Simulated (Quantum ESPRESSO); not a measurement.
# germanene, 1 layer: a series in biaxial strain, part 4 of 6

Aim: how the results for germanene, 1 layer change with biaxial strain.

Quantum ESPRESSO 7.5; plane-wave DFT, PBE, GBRV ultrasoft pseudopotentials.

So far. Step 4 (Ground state, -4 %): By band count these two levels touch or overlap: there is no gap, and they are no band edges. Step 6 (Bands along a path, -4 %): By band count these two levels touch or overlap: there is no gap, and they are no band edges.

## (7) Ground state, -4 %

Level of this step: plane-wave DFT, PBE, PseudoDojo fully relativistic norm-conserving pseudopotentials (Quantum ESPRESSO 7.5).

m0.soc.in reads:

```
&control
  prefix = 'm0.soc'
  outdir = './out'
  pseudo_dir = './pseudo'
  calculation = 'scf'
  tprnfor = .true.
/
&system
  ibrav = 0
  nat = 2
  ntyp = 1
  ecutwfc = 70
  ecutrho = 280
  occupations = 'smearing'
  smearing = 'fd'
  degauss = 0.002
  noncolin = .true.
  lspinorb = .true.
  nbnd = 34
/
&electrons
  conv_thr = 1e-07
  mixing_beta = 0.4
  electron_maxstep = 120
  mixing_mode = 'plain'
/
ATOMIC_SPECIES
  Ge  72.6300  Ge.dojo-fr-pbe-0.4-standard.upf
CELL_PARAMETERS angstrom
  3.87855840864000 0.00000000000000 0.00000000000000
  -1.93927920480000 3.35893011168000 0.00000000000000
  0.00000000000000 0.00000000000000 15.69000000000000
ATOMIC_POSITIONS crystal
  Ge  0.666666666700 0.333333333300 0.475962783200
  Ge  0.333333333300 0.666666666700 0.524037216800
K_POINTS automatic
  6 6 1 0 0 0
```

The run is started by

```sh
OMP_NUM_THREADS=1 mpirun -n 4 pw.x -nk 2 -in m0.soc.in > m0.soc.out
```

Output:

```text
[banner, memory and clock lines left out]
Program PWSCF v.7.5 starts
[citation notice left out]

[...]
Message from routine setup:
[...]
bravais-lattice index     =            0
     lattice parameter (alat)  =       7.3294  a.u.
     unit-cell volume          =    1379.4020 (a.u.)^3
     number of atoms/cell      =            2
     number of atomic types    =            1
     number of electrons       =        28.00
     number of Kohn-Sham states=           34
     kinetic-energy cutoff     =      70.0000  Ry
     charge density cutoff     =     280.0000  Ry
     scf convergence threshold =      1.0E-07
     mixing beta               =       0.4000
     number of iterations used =            8  plain     mixing
     Exchange-correlation= PBE
                           (   1   4   3   4   0   0   0)
     Non magnetic calculation with spin-orbit

[...]
PseudoPot. # 1 for Ge read from file:
     ./pseudo/Ge.dojo-fr-pbe-0.4-standard.upf
     Pseudo is Norm-conserving + core correction, Zval = 14.0
     Generated using ONCVPSP code by D. R. Hamann
     Using radial grid of 1578 points, 10 beta functions with:
                l(1) =   0
                l(2) =   0
                l(3) =   1
                l(4) =   1
                l(5) =   1
                l(6) =   1
                l(7) =   2
                l(8) =   2
                l(9) =   2
               l(10) =   2

     atomic species   valence    mass     pseudopotential
     Ge               14.00    72.63000     Ge( 1.00)

     12 Sym. Ops., with inversion, found

[...]
number of k points=     7  Fermi-Dirac smearing, width (Ry)=  0.0020
[...]
Dense  grid:   109363 G-vectors     FFT dimensions: (  40,  40, 160)

     Initial potential from superposition of free atoms

     starting charge      27.9983, renormalised to      28.0000

     negative rho (up, down):  1.788E-05 0.000E+00
     Starting wfcs are   36 randomized atomic wfcs

     per-process dynamical memory:    93.5 Mb

     Self-consistent Calculation

     iteration #  1     ecut=    70.00 Ry     beta= 0.40
     Davidson diagonalization with overlap
     ethr =  1.00E-02,  avg # of iterations =  3.0

     Threshold (ethr) on eigenvalues was too large:
     Diagonalizing with lowered threshold

     Davidson diagonalization with overlap
     ethr =  1.61E-04,  avg # of iterations =  5.9

     negative rho (up, down):  9.248E-06 0.000E+00

     total energy              =    -357.14381470 Ry
     estimated scf accuracy    <       0.05101877 Ry

     iteration #  2     ecut=    70.00 Ry     beta= 0.40
[...]
negative rho (up, down):  1.632E-06 0.000E+00

[...]
total energy              =    -357.14195915 Ry
     estimated scf accuracy    <       0.01127009 Ry

     iteration #  3     ecut=    70.00 Ry     beta= 0.40
[...]
negative rho (up, down):  4.832E-07 0.000E+00

[...]
total energy              =    -357.14338379 Ry
     estimated scf accuracy    <       0.00067152 Ry

     iteration #  4     ecut=    70.00 Ry     beta= 0.40
[...]
total energy              =    -357.14350730 Ry
     estimated scf accuracy    <       0.00024215 Ry

     iteration #  5     ecut=    70.00 Ry     beta= 0.40
[...]
total energy              =    -357.14353300 Ry
     estimated scf accuracy    <       0.00007490 Ry

     iteration #  6     ecut=    70.00 Ry     beta= 0.40
[...]
total energy              =    -357.14354978 Ry
     estimated scf accuracy    <       0.00000714 Ry

     iteration #  7     ecut=    70.00 Ry     beta= 0.40
[...]
End of self-consistent calculation

          k = 0.0000 0.0000 0.0000 ( 13603 PWs)   bands (ev):

   -26.1524 -26.1524 -26.1360 -26.1360 -26.1024 -26.1024 -26.0591 -26.0591
   -25.6278 -25.6278 -25.5569 -25.5569 -25.4794 -25.4794 -25.4545 -25.4545
   -25.4201 -25.4201 -25.3670 -25.3670 -13.0792 -13.0792  -5.1502  -5.1502
    -1.6279  -1.6279  -1.4170  -1.4170   0.1408   0.1408   0.6377   0.6377
     2.7905   2.7923

          k = 0.0000 0.1925 0.0000 ( 13657 PWs)   bands (ev):

   -26.1520 -26.1520 -26.1384 -26.1384 -26.0994 -26.0994 -26.0600 -26.0600
   -25.6172 -25.6172 -25.5572 -25.5572 -25.4841 -25.4841 -25.4755 -25.4755
   -25.4007 -25.4007 -25.3671 -25.3671 -12.7438 -12.7438  -5.3057  -5.3057
    -3.5137  -3.5137  -2.1311  -2.1311   0.7792   0.7792   1.2709   1.2709
     3.1164   3.1165

[...]
the Fermi energy is    -1.4493 ev

!    total energy              =    -357.14355114 Ry
     estimated scf accuracy    <       0.00000003 Ry
     smearing contrib. (-TS)   =      -0.00032535 Ry
     internal energy E=F+TS    =    -357.14322578 Ry

     The total energy is F=E-TS. E is the sum of the following terms:
     one-electron contribution =    -950.28964286 Ry
     hartree contribution      =     483.42111915 Ry
     xc contribution           =     -87.19250736 Ry
     ewald contribution        =     196.91780529 Ry

     convergence has been achieved in   7 iterations

     Forces acting on atoms (cartesian axes, Ry/au):

     atom    1 type  1   force =     0.00000000    0.00000000   -0.00540692
     atom    2 type  1   force =    -0.00000000   -0.00000000    0.00540692

     Total force =     0.007647     Total SCF correction =     0.000303

[...]
```

Run time: 29 s. Hardware: 4 MPI ranks of Arm Neoverse V1, shared host; peak memory 0.73 GiB; 1.9 min of CPU time.

Numbers from this step:

* free energy: -4859.1856 eV
* energy at zero smearing: -4859.1833 eV
* Fermi energy: -1.449 eV
* valence top, on the run's zero: -1.417 eV
* conduction bottom, on the run's zero: -1.459 eV

By band count these two levels touch or overlap: there is no gap, and they are no band edges.

## (8) Band structure, -4 %

m0.soc.bands.in reads:

```
&control
  prefix = 'm0.soc.bands'
  outdir = './out'
  pseudo_dir = './pseudo'
  calculation = 'bands'
/
&system
  ibrav = 0
  nat = 2
  ntyp = 1
  ecutwfc = 70
  ecutrho = 280
  occupations = 'smearing'
  smearing = 'fd'
  degauss = 0.002
  noncolin = .true.
  lspinorb = .true.
  nbnd = 34
/
&electrons
  conv_thr = 1e-07
  mixing_beta = 0.4
  electron_maxstep = 120
  mixing_mode = 'plain'
/
ATOMIC_SPECIES
  Ge  72.6300  Ge.dojo-fr-pbe-0.4-standard.upf
CELL_PARAMETERS angstrom
  3.87855840864000 0.00000000000000 0.00000000000000
  -1.93927920480000 3.35893011168000 0.00000000000000
  0.00000000000000 0.00000000000000 15.69000000000000
ATOMIC_POSITIONS crystal
  Ge  0.666666666700 0.333333333300 0.475962783200
  Ge  0.333333333300 0.666666666700 0.524037216800
K_POINTS crystal_b
4
  0.0000000000 0.0000000000 0.0000000000 10
  0.5000000000 0.0000000000 0.0000000000 10
  0.3333333333 0.3333333333 0.0000000000 10
  0.0000000000 0.0000000000 0.0000000000 1
```

The run is started by

```sh
cp -r out/m0.soc.save out/m0.soc.bands.save
cp out/m0.soc.xml out/m0.soc.bands.xml
OMP_NUM_THREADS=1 mpirun -n 4 pw.x -nk 4 -in m0.soc.bands.in > m0.soc.bands.out
```

Output:

```text
[banner, memory and clock lines left out]
Program PWSCF v.7.5 starts
[citation notice left out]

[...]
Message from routine setup:
[...]
bravais-lattice index     =            0
     lattice parameter (alat)  =       7.3294  a.u.
     unit-cell volume          =    1379.4020 (a.u.)^3
     number of atoms/cell      =            2
     number of atomic types    =            1
     number of electrons       =        28.00
     number of Kohn-Sham states=           34
     kinetic-energy cutoff     =      70.0000  Ry
     charge density cutoff     =     280.0000  Ry
     Exchange-correlation= PBE
                           (   1   4   3   4   0   0   0)
     Non magnetic calculation with spin-orbit

[...]
PseudoPot. # 1 for Ge read from file:
     ./pseudo/Ge.dojo-fr-pbe-0.4-standard.upf
     Pseudo is Norm-conserving + core correction, Zval = 14.0
     Generated using ONCVPSP code by D. R. Hamann
     Using radial grid of 1578 points, 10 beta functions with:
                l(1) =   0
                l(2) =   0
                l(3) =   1
                l(4) =   1
                l(5) =   1
                l(6) =   1
                l(7) =   2
                l(8) =   2
                l(9) =   2
               l(10) =   2

     atomic species   valence    mass     pseudopotential
     Ge               14.00    72.63000     Ge( 1.00)

     12 Sym. Ops., with inversion, found

[...]
number of k points=    31  Fermi-Dirac smearing, width (Ry)=  0.0020
[...]
Dense  grid:   109363 G-vectors     FFT dimensions: (  40,  40, 160)

     The potential is recalculated from file :
     ./out/m0.soc.bands.save/charge-density

     Starting wfcs are   36 randomized atomic wfcs

     Band Structure Calculation
     Davidson diagonalization with overlap

     ethr =  3.57E-10,  avg # of iterations = 39.1

     End of band structure calculation

          k = 0.0000 0.0000 0.0000 ( 13603 PWs)   bands (ev):

   -26.1523 -26.1523 -26.1360 -26.1360 -26.1024 -26.1024 -26.0590 -26.0590
   -25.6278 -25.6278 -25.5568 -25.5568 -25.4793 -25.4793 -25.4545 -25.4545
   -25.4200 -25.4200 -25.3669 -25.3669 -13.0788 -13.0788  -5.1498  -5.1498
    -1.6276  -1.6276  -1.4167  -1.4167   0.1411   0.1411   0.6378   0.6378
     2.7908   2.7908

          k = 0.0500 0.0289 0.0000 ( 13615 PWs)   bands (ev):

   -26.1523 -26.1523 -26.1363 -26.1363 -26.1020 -26.1020 -26.0590 -26.0590
   -25.6268 -25.6268 -25.5568 -25.5568 -25.4791 -25.4791 -25.4586 -25.4586
   -25.4168 -25.4168 -25.3669 -25.3669 -13.0485 -13.0485  -5.1448  -5.1448
    -1.9575  -1.9575  -1.5710  -1.5710   0.5212   0.5212   0.6604   0.6604
     2.7819   2.7819

[...]
```

Wall time 84 s (4 MPI ranks); peak memory 0.74 GiB; 5.6 min of CPU time.

Band numbers count within the set of bands kept for display. Electronic bands along the path, in eV, zero at the Fermi level; # counts the bands kept:

```csv
point,#3,#4,#5,#6,#7,#8,#9,#10
Γ,-0.18,-0.18,0.03,0.03,1.59,1.59,2.09,2.09
halfway,-2.31,-2.31,-1.14,-1.14,2.06,2.06,2.54,2.54
M,-1.83,-1.83,-1.24,-1.24,0.64,0.64,2.06,2.06
halfway,-3.11,-3.11,-0.79,-0.79,0.56,0.56,3.99,3.99
K,-3.88,-3.88,-0.04,-0.04,-0.01,-0.01,4.32,4.32
halfway,-2.12,-2.12,-1.98,-1.98,2.09,2.09,4.09,4.09
Γ,-0.18,-0.18,0.03,0.03,1.59,1.59,2.09,2.09
```

By band count these two levels touch or overlap: there is no gap, and they are no band edges.

## (9) Relaxing the ions, -3 %

Level of this step: plane-wave DFT, PBE, GBRV ultrasoft pseudopotentials (Quantum ESPRESSO 7.5).

m1.relax.in reads:

```
&control
  prefix = 'm1.relax'
  outdir = './out'
  pseudo_dir = './pseudo'
  nstep = 40
  forc_conv_thr = 0.0003
  calculation = 'relax'
  tstress = .true.
/
&system
  ibrav = 0
  nat = 2
  ntyp = 1
  ecutwfc = 50
  ecutrho = 250
  occupations = 'smearing'
  smearing = 'fd'
  degauss = 0.002
/
&electrons
  conv_thr = 1e-09
  mixing_beta = 0.4
  electron_maxstep = 120
  mixing_mode = 'plain'
/
&ions
/
ATOMIC_SPECIES
  Ge  72.6300  ge_pbe_v1.4.uspp.F.UPF
CELL_PARAMETERS angstrom
  3.91896005873000 0.00000000000000 0.00000000000000
  -1.95948002985000 3.39391896701000 0.00000000000000
  0.00000000000000 0.00000000000000 15.69000000000000
ATOMIC_POSITIONS crystal
  Ge  0.666666666700 0.333333333300 0.478361817900
  Ge  0.333333333300 0.666666666700 0.521638182100
K_POINTS automatic
  12 12 1 0 0 0
```

The run is started by

```sh
OMP_NUM_THREADS=1 mpirun -n 4 pw.x -nk 4 -in m1.relax.in > m1.relax.out
```

Output:

```text
[banner, memory and clock lines left out]
Program PWSCF v.7.5 starts
[...]
Message from routine setup:
[...]
number of electrons       =        28.00
     number of Kohn-Sham states=           18
     kinetic-energy cutoff     =      50.0000  Ry
     charge density cutoff     =     250.0000  Ry
[...]
number of k points=    19  Fermi-Dirac smearing, width (Ry)=  0.0020
[...]
Dense  grid:    94199 G-vectors     FFT dimensions: (  40,  40, 150)
[...]
negative rho (up, down):  1.705E-04 0.000E+00
     Starting wfcs are   18 randomized atomic wfcs
[...]
negative rho (up, down):  2.283E-04 0.000E+00
[...]
estimated scf accuracy    <       0.04578019 Ry
[...]
negative rho (up, down):  2.904E-04 0.000E+00
[...]
estimated scf accuracy    <       0.01059507 Ry
[...]
negative rho (up, down):  3.130E-04 0.000E+00
[...]
estimated scf accuracy    <       0.00039214 Ry
[...]
negative rho (up, down):  3.253E-04 0.000E+00
[...]
estimated scf accuracy    <       0.00004279 Ry
[...]
negative rho (up, down):  3.315E-04 0.000E+00
[...]
estimated scf accuracy    <       0.00000300 Ry
[...]
negative rho (up, down):  3.356E-04 0.000E+00
[...]
estimated scf accuracy    <       0.00000030 Ry
[...]
negative rho (up, down):  3.383E-04 0.000E+00
[...]
estimated scf accuracy    <       0.00000002 Ry
[...]
negative rho (up, down):  3.427E-04 0.000E+00
[...]
the Fermi energy is    -1.7183 ev
!    total energy              =    -427.22689039 Ry
     estimated scf accuracy    <          5.5E-10 Ry
     smearing contrib. (-TS)   =      -0.00007702 Ry
     internal energy E=F+TS    =    -427.22681337 Ry
[...]
one-electron contribution =   -1039.46886721 Ry
     hartree contribution      =     535.61350098 Ry
     xc contribution           =    -116.52810983 Ry
     ewald contribution        =     193.15666269 Ry
     convergence has been achieved in   8 iterations
     negative rho (up, down):  3.427E-04 0.000E+00
[...]
Total force =     0.010753     Total SCF correction =     0.000070
[...]
negative rho (up, down):  3.427E-04 0.000E+00
[...]
negative rho (up, down):  3.409E-04 0.000E+00
[...]
negative rho (up, down):  3.416E-04 0.000E+00
[...]
estimated scf accuracy    <       0.00000129 Ry
[...]
negative rho (up, down):  3.423E-04 0.000E+00
[...]
estimated scf accuracy    <       0.00000029 Ry
[...]
negative rho (up, down):  3.425E-04 0.000E+00
[...]
estimated scf accuracy    <       0.00000001 Ry
[...]
negative rho (up, down):  3.426E-04 0.000E+00
[...]
the Fermi energy is    -1.7220 ev
!    total energy              =    -427.22699772 Ry
     estimated scf accuracy    <          9.2E-10 Ry
     smearing contrib. (-TS)   =      -0.00007702 Ry
     internal energy E=F+TS    =    -427.22692070 Ry
[...]
one-electron contribution =   -1038.83138514 Ry
     hartree contribution      =     535.30557440 Ry
     xc contribution           =    -116.52626554 Ry
     ewald contribution        =     192.82515558 Ry
     convergence has been achieved in   4 iterations
     negative rho (up, down):  3.426E-04 0.000E+00
[...]
Total force =     0.008982     Total SCF correction =     0.000174
[...]
negative rho (up, down):  3.426E-04 0.000E+00
[...]
WARNING: bfgs curvature condition failed, Theta= 0.958
[...]
negative rho (up, down):  3.402E-04 0.000E+00
[...]
negative rho (up, down):  3.409E-04 0.000E+00
[...]
estimated scf accuracy    <       0.00000161 Ry
[...]
negative rho (up, down):  3.417E-04 0.000E+00
[...]
estimated scf accuracy    <       0.00000035 Ry
[...]
negative rho (up, down):  3.419E-04 0.000E+00
[...]
estimated scf accuracy    <       0.00000002 Ry
[...]
negative rho (up, down):  3.419E-04 0.000E+00
[...]
estimated scf accuracy    <          1.0E-09 Ry
[...]
negative rho (up, down):  3.419E-04 0.000E+00
[...]
estimated scf accuracy    <          8.5E-11 Ry
[...]
negative rho (up, down):  3.419E-04 0.000E+00
[...]
the Fermi energy is    -1.7261 ev
!    total energy              =    -427.22709478 Ry
     estimated scf accuracy    <          7.7E-12 Ry
     smearing contrib. (-TS)   =      -0.00007704 Ry
     internal energy E=F+TS    =    -427.22701774 Ry
[...]
one-electron contribution =   -1038.12358151 Ry
     hartree contribution      =     534.96387339 Ry
     xc contribution           =    -116.52425272 Ry
     ewald contribution        =     192.45694310 Ry
     convergence has been achieved in   6 iterations
     negative rho (up, down):  3.419E-04 0.000E+00
[...]
Total force =     0.007247     Total SCF correction =     0.000014
[...]
negative rho (up, down):  3.419E-04 0.000E+00
[...]
negative rho (up, down):  3.376E-04 0.000E+00
[...]
negative rho (up, down):  3.386E-04 0.000E+00
[...]
estimated scf accuracy    <       0.00000366 Ry
[...]
negative rho (up, down):  3.398E-04 0.000E+00
[...]
estimated scf accuracy    <       0.00000081 Ry
[...]
negative rho (up, down):  3.402E-04 0.000E+00
[...]
estimated scf accuracy    <       0.00000004 Ry
[...]
negative rho (up, down):  3.403E-04 0.000E+00
[...]
estimated scf accuracy    <          2.7E-09 Ry
[...]
negative rho (up, down):  3.403E-04 0.000E+00
[...]
estimated scf accuracy    <          2.1E-10 Ry
[...]
negative rho (up, down):  3.403E-04 0.000E+00
[...]
estimated scf accuracy    <          2.2E-11 Ry
[...]
negative rho (up, down):  3.403E-04 0.000E+00
[...]
the Fermi energy is    -1.7323 ev
!    total energy              =    -427.22719791 Ry
     estimated scf accuracy    <          1.6E-12 Ry
     smearing contrib. (-TS)   =      -0.00007712 Ry
     internal energy E=F+TS    =    -427.22712080 Ry
[...]
one-electron contribution =   -1037.04795621 Ry
     hartree contribution      =     534.44430411 Ry
     xc contribution           =    -116.52118188 Ry
     ewald contribution        =     191.89771318 Ry
     convergence has been achieved in   7 iterations
     negative rho (up, down):  3.403E-04 0.000E+00
[...]
Total force =     0.004351     Total SCF correction =     0.000001
[...]
negative rho (up, down):  3.403E-04 0.000E+00
[...]
negative rho (up, down):  3.335E-04 0.000E+00
[...]
negative rho (up, down):  3.353E-04 0.000E+00
[...]
estimated scf accuracy    <       0.00000835 Ry
[...]
negative rho (up, down):  3.375E-04 0.000E+00
[...]
estimated scf accuracy    <       0.00000185 Ry
[...]
negative rho (up, down):  3.383E-04 0.000E+00
[...]
estimated scf accuracy    <       0.00000010 Ry
[...]
negative rho (up, down):  3.384E-04 0.000E+00
[...]
estimated scf accuracy    <          3.2E-09 Ry
[...]
negative rho (up, down):  3.385E-04 0.000E+00
[...]
estimated scf accuracy    <          8.8E-10 Ry
[...]
negative rho (up, down):  3.386E-04 0.000E+00
[...]
estimated scf accuracy    <          7.2E-11 Ry
[...]
negative rho (up, down):  3.388E-04 0.000E+00
[...]
the Fermi energy is    -1.7415 ev
!    total energy              =    -427.22725388 Ry
     estimated scf accuracy    <          5.7E-12 Ry
     smearing contrib. (-TS)   =      -0.00007792 Ry
     internal energy E=F+TS    =    -427.22717597 Ry
[...]
one-electron contribution =   -1035.40364976 Ry
     hartree contribution      =     533.64939164 Ry
     xc contribution           =    -116.51646015 Ry
     ewald contribution        =     191.04354231 Ry
     convergence has been achieved in   7 iterations
     negative rho (up, down):  3.388E-04 0.000E+00
[...]
Total force =     0.000163     Total SCF correction =     0.000012
[...]
negative rho (up, down):  3.388E-04 0.000E+00
[...]
```

Elapsed: 69 s, on 4 MPI ranks; peak memory 0.65 GiB.

Relaxation path:

```csv
step,energy less that of the first step (eV),largest force (eV/Å)
1,0.0000,0.1955
2,-0.0015,0.1633
3,-0.0028,0.1317
4,-0.0042,0.0791
5,-0.0049,0.0030
```

The atoms that moved most (Å):

```csv
atom,dx,dy,dz,length
Ge1,0.000,0.000,-0.025,0.025
Ge2,0.000,0.000,0.025,0.025
```

The relaxed structure:

```cif
data_structure
_symmetry_space_group_name_H-M 'P 1'
_symmetry_Int_Tables_number 1
_cell_length_a 3.9190
_cell_length_b 3.9190
_cell_length_c 15.6900
_cell_angle_alpha 90.000
_cell_angle_beta 90.000
_cell_angle_gamma 120.000
_cell_volume 208.69
loop_
_atom_site_label
_atom_site_type_symbol
_atom_site_fract_x
_atom_site_fract_y
_atom_site_fract_z
_atom_site_occupancy
Ge1 Ge 0.66667 0.33333 0.47677 1
Ge2 Ge 0.33333 0.66667 0.52323 1
```

The relaxation lowers the energy by 2 meV an atom.

This step gave:

```
free energy             : -5812.7229 eV
energy at zero smearing : -5812.7224 eV
Fermi energy            : -1.742 eV
```

(Continued in part 5 of 6.)

[Logs are printed without paths, hosts, clocks, repeated set-up lines and the standing remarks that a program may print on its own settings, such as how far it seeks lower states.]

[Hosts, paths, dates, database ids (printed as entryN), source tags and the programs' standing remarks are cut or masked in the printed files.]

[Maps of the electrostatic potential energy from the unnamed code leave out the sawtooth potential of an applied field or a dipole correction, so their vacuum need not be flat; planar profiles and work functions include it.]
